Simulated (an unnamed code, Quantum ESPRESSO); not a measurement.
# Quantum ESPRESSO and the unnamed code on the carriers of TiO2 (invented, CdI2 type), part 2 of 5

Wanted: the same band-edge quantities of TiO2 (invented, CdI2 type) from two programs at one cell.

Quantum ESPRESSO 7.5 and the unnamed code; DFT PBE, scalar-relativistic, plane waves, GBRV ultrasoft pseudopotentials (the session's first sound run).

So far. Step 2 (Ground state, Quantum ESPRESSO): At this level the gap is 2.68 eV on the k-mesh of the self-consistent run, which can miss the band edges.

## 3. Bands over the whole zone, Quantum ESPRESSO

Transport needs the bands over the whole zone. They are solved at fixed density on 18×18×8 points, with empty bands.

Input file nscf.in:

```
&CONTROL
  verbosity = 'high'
  calculation = 'nscf'
  prefix      = 'x'
  outdir      = './tmp'
  pseudo_dir  = './pseudo'
/
&SYSTEM
  nbnd = 21
  ibrav       = 0
  nat         = 3
  ntyp        = 2
  ecutwfc     = 45.0
  ecutrho     = 270.0
  occupations = 'fixed'
/
&ELECTRONS
  diago_full_acc = .true.
  diago_thr_init = 1.0d-9
  conv_thr         = 1.0d-12
  mixing_beta      = 0.7
  electron_maxstep = 100
/
ATOMIC_SPECIES
 Ti     47.8670  Ti.upf
 O      15.9990  O.upf
CELL_PARAMETERS angstrom
     2.990746813    0.000000000    0.000000000
    -1.495373407    2.590062717    0.000000000
     0.000000000    0.000000000    5.496738145
ATOMIC_POSITIONS crystal
 Ti     0.000000000   0.000000000   0.000000000
 O      0.333333333   0.666666667   0.175730090
 O      0.666666667   0.333333333   0.824269910
K_POINTS automatic
 18 18 8 0 0 0
```

Launch:

```bash
$ OMP_NUM_THREADS=1 mpirun -n 4 pw.x -nk 4 -in nscf.in > nscf.out
```

What it wrote:

```text
[banner, memory and clock lines left out]
Program PWSCF v.7.5

     Atomic positions and unit cell read from directory:
     ./tmp/x.save/

     Message from routine setup:
     using ibrav=0 with symmetry is DISCOURAGED, use correct ibrav instead

     G-vector sticks info

     bravais-lattice index     =            0
     lattice parameter (alat)  =       5.6517  a.u.
     unit-cell volume          =     287.3370 (a.u.)^3
     number of atoms/cell      =            3
     number of atomic types    =            2
     number of electrons       =        24.00
     number of Kohn-Sham states=           21
     kinetic-energy cutoff     =      45.0000  Ry
     charge density cutoff     =     270.0000  Ry
     Exchange-correlation= SLA  PW   PBE  PBE
                           (   1   4   3   4   0   0   0)

     celldm(1)=   5.651692  celldm(2)=   0.000000  celldm(3)=   0.000000
     celldm(4)=   0.000000  celldm(5)=   0.000000  celldm(6)=   0.000000

     crystal axes: (cart. coord. in units of alat)
               a(1) = (   1.000000   0.000000   0.000000 )
               a(2) = (  -0.500000   0.866025   0.000000 )
               a(3) = (   0.000000   0.000000   1.837915 )

     reciprocal axes: (cart. coord. in units 2 pi/alat)
               b(1) = (  1.000000  0.577350 -0.000000 )
               b(2) = (  0.000000  1.154701  0.000000 )
               b(3) = (  0.000000 -0.000000  0.544095 )

     PseudoPot. # 1 for Ti read from file:
     ./pseudo/Ti.upf
     Pseudo is Ultrasoft + core correction, Zval = 12.0
     Using radial grid of  851 points,  6 beta functions with:
                l(1) =   0
                l(2) =   0
                l(3) =   1
                l(4) =   1
                l(5) =   2
                l(6) =   2
     Q(r) pseudized with  6 coefficients,  rinner =    1.000   1.000   1.000
                                                       1.000   1.000

     PseudoPot. # 2 for O  read from file:
     ./pseudo/O.upf
     Pseudo is Ultrasoft + core correction, Zval =  6.0
     Using radial grid of  737 points,  5 beta functions with:
                l(1) =   0
                l(2) =   0
                l(3) =   1
                l(4) =   1
                l(5) =   2
     Q(r) pseudized with  8 coefficients,  rinner =    0.900   0.900   0.900
                                                       0.900   0.900

     atomic species   valence    mass     pseudopotential
     Ti               12.00    47.86700     Ti( 1.00)
     O                 6.00    15.99900     O ( 1.00)

     12 Sym. Ops., with inversion, found

   Cartesian axes

     site n.     atom                  positions (alat units)
         1        Ti     tau(   1) = (   0.0000000   0.0000000   0.0000000  )
         2        O      tau(   2) = (  -0.0000000   0.5773503   0.3229770  )
         3        O      tau(   3) = (   0.5000000   0.2886751   1.5149380  )

   Crystallographic axes

     site n.     atom                  positions (cryst. coord.)
         1        Ti     tau(   1) = (  0.0000000  0.0000000  0.0000000  )
         2        O      tau(   2) = (  0.3333333  0.6666667  0.1757301  )
         3        O      tau(   3) = (  0.6666667  0.3333333  0.8242699  )

     number of k points=   266
                       cart. coord. in units 2pi/alat
        k(    1) = (   0.0000000   0.0000000   0.0000000), wk =   0.0007716
        k(    2) = (   0.0000000   0.0000000   0.0680119), wk =   0.0015432
        k(    3) = (   0.0000000   0.0000000   0.1360237), wk =   0.0015432
        k(    4) = (   0.0000000   0.0000000   0.2040356), wk =   0.0015432
        k(    5) = (   0.0000000   0.0000000  -0.2720474), wk =   0.0007716
        k(    6) = (   0.0000000   0.0641500   0.0000000), wk =   0.0046296
        [...]

                       cryst. coord.
        k(    1) = (   0.0000000   0.0000000   0.0000000), wk =   0.0007716
        k(    2) = (   0.0000000   0.0000000   0.1250000), wk =   0.0015432
        k(    3) = (   0.0000000   0.0000000   0.2500000), wk =   0.0015432
        k(    4) = (   0.0000000   0.0000000   0.3750000), wk =   0.0015432
        k(    5) = (   0.0000000   0.0000000  -0.5000000), wk =   0.0007716
        k(    6) = (   0.0000000   0.0555556   0.0000000), wk =   0.0046296
        [...]

     Dense  grid:    21445 G-vectors     FFT dimensions: (  30,  30,  60)

     Smooth grid:    11721 G-vectors     FFT dimensions: (  25,  25,  45)

     Check: negative core charge=   -0.000005

     The potential is recalculated from file :
     ./tmp/x.save/charge-density

     negative rho (up, down):  1.184E-03 0.000E+00
     Starting wfcs are   18 randomized atomic wfcs +    3 random wfcs

     Band Structure Calculation
     Davidson diagonalization with overlap

     Computing kpt #:     1  of    67 on this pool

     Computing kpt #:     2  of    67 on this pool

     Computing kpt #:     3  of    67 on this pool

     Computing kpt #:     4  of    67 on this pool

     Computing kpt #:     5  of    67 on this pool

     Computing kpt #:     6  of    67 on this pool

     Computing kpt #:     7  of    67 on this pool

     Computing kpt #:     8  of    67 on this pool

     Computing kpt #:     9  of    67 on this pool

     Computing kpt #:    10  of    67 on this pool

     Computing kpt #:    11  of    67 on this pool

     Computing kpt #:    12  of    67 on this pool

     Computing kpt #:    13  of    67 on this pool

     Computing kpt #:    14  of    67 on this pool

     Computing kpt #:    15  of    67 on this pool

     Computing kpt #:    16  of    67 on this pool

[...]
Computing kpt #:    60  of    67 on this pool

     Computing kpt #:    61  of    67 on this pool

     Computing kpt #:    62  of    67 on this pool

     Computing kpt #:    63  of    67 on this pool

     Computing kpt #:    64  of    67 on this pool

     Computing kpt #:    65  of    67 on this pool

     Computing kpt #:    66  of    67 on this pool

     Computing kpt #:    67  of    67 on this pool

     ethr =  1.00E-09,  avg # of iterations = 23.5

     End of band structure calculation

          k = 0.0000 0.0000 0.0000 (  1487 PWs)   bands (ev):

   -52.3323 -28.6050 -28.3245 -28.3245 -13.3860 -11.5936   0.2421   0.3852
     0.3852   3.5805   3.8129   3.8129   6.7013   6.7013   8.3785  10.8734
    10.8734  11.3868  15.1965  17.4073  22.3321

          k = 0.0000 0.0000 0.0680 (  1462 PWs)   bands (ev):

   -52.3322 -28.6051 -28.3245 -28.3245 -13.3835 -11.5975   0.2747   0.3856
     0.3856   3.5156   3.8121   3.8121   6.7011   6.7011   8.3853  10.8748
    10.8748  11.5211  15.0828  17.2820  22.5712

          k = 0.0000 0.0000 0.1360 (  1438 PWs)   bands (ev):

   -52.3322 -28.6051 -28.3245 -28.3245 -13.3774 -11.6070   0.3579   0.3863
     0.3863   3.3571   3.8102   3.8102   6.7004   6.7004   8.4000  10.8782
    10.8782  11.8949  14.7297  17.0499  23.1183

          k = 0.0000 0.0000 0.2040 (  1420 PWs)   bands (ev):

   -52.3322 -28.6051 -28.3245 -28.3245 -13.3713 -11.6166   0.3870   0.3870
     0.4484   3.1947   3.8083   3.8083   6.6998   6.6998   8.4125  10.8817
    10.8817  12.4139  14.1969  16.8942  23.6421

     [... levels at further points cut ...]
          k =-0.2778 0.5453-0.2040 (  1487 PWs)   bands (ev):

   -52.2532 -28.7682 -28.6500 -28.4626 -12.1379 -11.9979   0.3907   0.5388
     1.3791   2.4373   2.5657   3.0407   6.9526   7.9155   7.9723  10.2951
    10.3130  16.7447  18.0866  18.7419  19.8776

     highest occupied, lowest unoccupied level (ev):     4.0558    6.6995

     XML data file, pseudopotentials, collected wavefunctions
```

Numbers from this step:

```yaml
gap_on_the_band_mesh: 2.644 eV
```

## 4. Effective masses, Quantum ESPRESSO

The curvature is taken from levels at small steps around each extremum, in 13 directions and at two step lengths.

bands.in, as its differences from nscf.in of step 3:

```diff
@@ -2,3 +2,3 @@
   verbosity = 'high'
-  calculation = 'nscf'
+  calculation = 'bands'
   prefix      = 'x'
@@ -34,3 +34,12 @@
  O      0.666666667   0.333333333   0.824269910
-K_POINTS automatic
- 18 18 8 0 0 0
+K_POINTS crystal
+ 265
+   0.000000000  0.000000000 -0.500000000 1
+   0.019039686 -0.009519843 -0.500000000 1
+   0.000000000  0.016488851 -0.500000000 1
+   0.000000000  0.000000000 -0.465006678 1
+   0.013463091  0.004927833 -0.500000000 1
+   0.013463091 -0.018390924 -0.500000000 1
+   0.013463091 -0.006731545 -0.475255985 1
+   0.013463091 -0.006731545 -0.524744015 1
+      [... 257 more points cut here ...]
```

Launch:

```bash
$ OMP_NUM_THREADS=1 mpirun -n 4 pw.x -nk 4 -in bands.in > bands.out
```

What it wrote:

```text
[banner, memory and clock lines left out]
Program PWSCF v.7.5

     Atomic positions and unit cell read from directory:
     ./tmp/x.save/

     Message from routine setup:
     using ibrav=0 with symmetry is DISCOURAGED, use correct ibrav instead

     G-vector sticks info

     bravais-lattice index     =            0
     lattice parameter (alat)  =       5.6517  a.u.
     unit-cell volume          =     287.3370 (a.u.)^3
     number of atoms/cell      =            3
     number of atomic types    =            2
     number of electrons       =        24.00
     number of Kohn-Sham states=           21
     kinetic-energy cutoff     =      45.0000  Ry
     charge density cutoff     =     270.0000  Ry
     Exchange-correlation= SLA  PW   PBE  PBE
                           (   1   4   3   4   0   0   0)

     celldm(1)=   5.651692  celldm(2)=   0.000000  celldm(3)=   0.000000
     celldm(4)=   0.000000  celldm(5)=   0.000000  celldm(6)=   0.000000

     crystal axes: (cart. coord. in units of alat)
               a(1) = (   1.000000   0.000000   0.000000 )
               a(2) = (  -0.500000   0.866025   0.000000 )
               a(3) = (   0.000000   0.000000   1.837915 )

     reciprocal axes: (cart. coord. in units 2 pi/alat)
               b(1) = (  1.000000  0.577350 -0.000000 )
               b(2) = (  0.000000  1.154701  0.000000 )
               b(3) = (  0.000000 -0.000000  0.544095 )

     PseudoPot. # 1 for Ti read from file:
     ./pseudo/Ti.upf
     Pseudo is Ultrasoft + core correction, Zval = 12.0
     Using radial grid of  851 points,  6 beta functions with:
                l(1) =   0
                l(2) =   0
                l(3) =   1
                l(4) =   1
                l(5) =   2
                l(6) =   2
     Q(r) pseudized with  6 coefficients,  rinner =    1.000   1.000   1.000
                                                       1.000   1.000

     PseudoPot. # 2 for O  read from file:
     ./pseudo/O.upf
     Pseudo is Ultrasoft + core correction, Zval =  6.0
     Using radial grid of  737 points,  5 beta functions with:
                l(1) =   0
                l(2) =   0
                l(3) =   1
                l(4) =   1
                l(5) =   2
     Q(r) pseudized with  8 coefficients,  rinner =    0.900   0.900   0.900
                                                       0.900   0.900

     atomic species   valence    mass     pseudopotential
     Ti               12.00    47.86700     Ti( 1.00)
     O                 6.00    15.99900     O ( 1.00)

     12 Sym. Ops., with inversion, found

   Cartesian axes

     site n.     atom                  positions (alat units)
         1        Ti     tau(   1) = (   0.0000000   0.0000000   0.0000000  )
         2        O      tau(   2) = (  -0.0000000   0.5773503   0.3229770  )
         3        O      tau(   3) = (   0.5000000   0.2886751   1.5149380  )

   Crystallographic axes

     site n.     atom                  positions (cryst. coord.)
         1        Ti     tau(   1) = (  0.0000000  0.0000000  0.0000000  )
         2        O      tau(   2) = (  0.3333333  0.6666667  0.1757301  )
         3        O      tau(   3) = (  0.6666667  0.3333333  0.8242699  )

     number of k points=   265
                       cart. coord. in units 2pi/alat
        k(    1) = (   0.0000000   0.0000000  -0.2720474), wk =   0.0075472
        k(    2) = (   0.0190397   0.0000000  -0.2720474), wk =   0.0075472
        k(    3) = (   0.0000000   0.0190397  -0.2720474), wk =   0.0075472
        k(    4) = (   0.0000000   0.0000000  -0.2530077), wk =   0.0075472
        k(    5) = (   0.0134631   0.0134631  -0.2720474), wk =   0.0075472
        k(    6) = (   0.0134631  -0.0134631  -0.2720474), wk =   0.0075472
        [...]

                       cryst. coord.
        k(    1) = (   0.0000000   0.0000000  -0.5000000), wk =   0.0075472
        k(    2) = (   0.0190397  -0.0095198  -0.5000000), wk =   0.0075472
        k(    3) = (   0.0000000   0.0164889  -0.5000000), wk =   0.0075472
        k(    4) = (   0.0000000   0.0000000  -0.4650067), wk =   0.0075472
        k(    5) = (   0.0134631   0.0049278  -0.5000000), wk =   0.0075472
        k(    6) = (   0.0134631  -0.0183909  -0.5000000), wk =   0.0075472
        [...]

     Dense  grid:    21445 G-vectors     FFT dimensions: (  30,  30,  60)

     Smooth grid:    11721 G-vectors     FFT dimensions: (  25,  25,  45)

     Check: negative core charge=   -0.000005

     The potential is recalculated from file :
     ./tmp/x.save/charge-density

     negative rho (up, down):  1.184E-03 0.000E+00
     Starting wfcs are   18 randomized atomic wfcs +    3 random wfcs

     Band Structure Calculation
     Davidson diagonalization with overlap

     Computing kpt #:     1  of    67 on this pool

     Computing kpt #:     2  of    67 on this pool

     Computing kpt #:     3  of    67 on this pool

     Computing kpt #:     4  of    67 on this pool

     Computing kpt #:     5  of    67 on this pool

     Computing kpt #:     6  of    67 on this pool

     Computing kpt #:     7  of    67 on this pool

     Computing kpt #:     8  of    67 on this pool

     Computing kpt #:     9  of    67 on this pool

     Computing kpt #:    10  of    67 on this pool

     Computing kpt #:    11  of    67 on this pool

     Computing kpt #:    12  of    67 on this pool

     Computing kpt #:    13  of    67 on this pool

     Computing kpt #:    14  of    67 on this pool

     Computing kpt #:    15  of    67 on this pool

     Computing kpt #:    16  of    67 on this pool

[...]
Computing kpt #:    60  of    67 on this pool

     Computing kpt #:    61  of    67 on this pool

     Computing kpt #:    62  of    67 on this pool

     Computing kpt #:    63  of    67 on this pool

     Computing kpt #:    64  of    67 on this pool

     Computing kpt #:    65  of    67 on this pool

     Computing kpt #:    66  of    67 on this pool

     Computing kpt #:    67  of    67 on this pool

     ethr =  1.00E-09,  avg # of iterations = 21.8

     End of band structure calculation

          k = 0.0000 0.0000-0.2720 (  1426 PWs)   bands (ev):

   -52.3322 -28.6052 -28.3245 -28.3245 -13.3688 -11.6206   0.3873   0.3873
     0.4885   3.1257   3.8075   3.8075   6.6995   6.6995   8.4172  10.8831
    10.8831  12.7637  13.8337  16.8464  23.8562

          k = 0.0190 0.0000-0.2720 (  1426 PWs)   bands (ev):

   -52.3321 -28.6048 -28.3261 -28.3248 -13.3651 -11.6224   0.3845   0.3901
     0.4922   3.1328   3.7931   3.8009   6.7040   6.7066   8.4163  10.8705
    10.8812  12.7748  13.8443  16.8597  23.8526

          k = 0.0000 0.0190-0.2720 (  1426 PWs)   bands (ev):

   -52.3321 -28.6048 -28.3261 -28.3248 -13.3651 -11.6224   0.3845   0.3901
     0.4922   3.1328   3.7931   3.8009   6.7040   6.7066   8.4163  10.8705
    10.8812  12.7748  13.8443  16.8597  23.8526

          k = 0.0000 0.0000-0.2530 (  1426 PWs)   bands (ev):

   -52.3322 -28.6052 -28.3245 -28.3245 -13.3690 -11.6202   0.3872   0.3872
     0.4852   3.1315   3.8075   3.8075   6.6995   6.6995   8.4169  10.8830
    10.8830  12.7266  13.8721  16.8500  23.8386

     [... levels at further points cut ...]
          k = 0.0082-0.0082-0.0082 (  1482 PWs)   bands (ev):

   -52.3322 -28.6049 -28.3251 -28.3246 -13.3846 -11.5944   0.2441   0.3847
     0.3863   3.5813   3.8073   3.8104   6.7032   6.7040   8.3782  10.8702
    10.8727  11.3925  15.2000  17.4072  22.3367

     XML data file, pseudopotentials, collected wavefunctions
```

Numbers from this step:

```yaml
gap: 2.639 eV
least_direct_gap_at_the_extrema: 2.888 eV
```

Principal masses from central differences at 0.008 and 0.03 1/Å; none where several bands meet, where no mass tensor could be fitted or where the gap at the point is too small for a parabola; 0.04 and 0.08 1/Å away from Γ, extrapolated to zero step, since the plane-wave count jumps with k. Band extrema:

```csv
band,point,k1,k2,k3,valleys in the zone,degeneracy,E - E_VBM (eV),direct gap there (eV),m1 (m_e),m2 (m_e),m3 (m_e),DOS mass of one valley (m_e),conductivity mass (m_e),non-parabolicity (1/eV)
conduction,A,0,0,0.5,1,2,2.639,2.892,-,-,-,-,-,-
conduction,K,0.3333,0.3333,0,2,1,2.828,3.937,1.78,1.79,13.9,3.54,2.52,-
conduction,L,0,-0.5,0.5,3,1,2.876,3.509,1.79,2.17,28.4,4.8,2.84,-
valence,Γ-K 0.41,0.1379,0.1379,0,6,1,0,3.259,1.1,3.22,4.79,2.57,2.1,-
valence,Γ,0,0,0,1,2,-0.2476,2.888,-,-,-,-,-,-
```

Cartesian directions of the cell. Directional masses, by row:

```csv
band,point,branch from the edge,offset from the edge (eV),m along 100 (m_e),m along 010 (m_e),m along 001 (m_e),m along 110 (m_e),m along 101 (m_e),m along 011 (m_e),m along 111 (m_e)
conduction,A,1,0,1.36,1.36,-,1.36,2.72,2.74,2.03
conduction,A,2,0,0.854,0.854,-,0.854,1.7,1.69,1.28
conduction,K,1,0,1.78,1.79,14,1.78,3.16,3.16,2.52
conduction,L,1,0,2.17,1.79,27.8,1.96,4.03,3.53,2.92
valence,Γ-K 0.41,1,0,2.35,1.34,3.93,1.16,2.61,2.1,1.49
valence,Γ,1,0,0.926,0.924,-,0.926,1.83,1.87,1.37
valence,Γ,2,0,0.408,0.408,-,0.408,0.817,0.81,0.617
```

The refined gap is 2.639 eV, 42 meV under the value on the ground-state mesh, which misses an extremum.

[end of part 2 of 5]

[Launcher and loader lines and one remark on files are left out of these logs.]

[Logs are printed without paths, hosts, clocks, repeated set-up lines and the standing remarks that a program may print on its own settings, such as how far it seeks lower states.]

[Hosts, paths, dates, database ids (printed as entryN), source tags and the programs' standing remarks are cut or masked in the printed files.]
